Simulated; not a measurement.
Computed results, one entry a study.

```cif
data_sbp
_symmetry_space_group_name_H-M 'F-43m'
_symmetry_Int_Tables_number 216
_cell_length_a 6.1576
_cell_length_b 6.1576
_cell_length_c 6.1576
_cell_angle_alpha 90.000
_cell_angle_beta 90.000
_cell_angle_gamma 90.000
_cell_volume 233.47
loop_
_atom_site_label
_atom_site_type_symbol
_atom_site_symmetry_multiplicity
_atom_site_Wyckoff_symbol
_atom_site_fract_x
_atom_site_fract_y
_atom_site_fract_z
_atom_site_occupancy
Sb1 Sb 4 a 0.00000 0.00000 0.00000 1
P1 P 4 d 0.25000 0.25000 0.75000 1
_calc_subject 'Lattice dynamics of SbP (model cell, started as zinc blende)'
_calc_method 'DFT LDA, scalar-relativistic, plane waves, PAW'
_calc_program 'unnamed code'
_calc_settings_of_one_run 'cutoff 420 eV, 12×12×12 k-mesh, 4×4×4 q-mesh, Methfessel-Paxton occupations, smearing width 0.15 eV'
_calc_cost '5 runs, 3.9 min in all on 4 threads of Arm Neoverse V2, shared host (the runs of this entry)'
_calc_notes 'The structure was built from a prototype and need not be the compound’s stable phase. The program’s warnings: eigensolver not converged, phonon interpolation lacks quadrupole term and vibrations at or below zero. Where the functional closes the gap at Γ, the partly filled states at that one point of a Γ-centred mesh soften the zone-centre modes by up to a few per cent. With no gap, or one that is small against the smearing, the frequencies hang on the k mesh and the smearing, most of all near Kohn anomalies. Spin-orbit coupling is left out, which can matter for the heavy elements here. A phonon run warned that its eigensolver left some bands unconverged in a pass. The starting cell was built on a prototype and not taken from a measurement, so the phase need not exist. These are harmonic frequencies at zero temperature: anharmonic shifts, linewidths and thermal expansion are left out.'
_calc_space_group_after_relaxation_within_0p01_a 'F-43m'
_calc_volume_per_atom '29.2 Å³'
_calc_electronic_character 'no gap on this mesh'
_calc_highest_optical_mode_at_the_zone_centre_no_lo_to_term '256 cm⁻¹'
_calc_lowest_optical_zone_centre_mode '256 cm⁻¹'
_calc_lowest_mode_on_the_q_mesh_acoustic_modes_at_gamma_apart '-77.1 cm⁻¹'
_calc_highest_frequency_on_the_path_or_at_a_solved_wavevector '256 cm⁻¹'
_calc_imaginary_modes_on_the_4x4x4_q_mesh 'yes'
```

[Logs are printed without paths, hosts, clocks, repeated set-up lines and the standing remarks that a program may print on its own settings, such as how far it seeks lower states.]

[Hosts, paths, dates, database ids (printed as entryN), source tags and the programs' standing remarks are cut or masked in the printed files.]
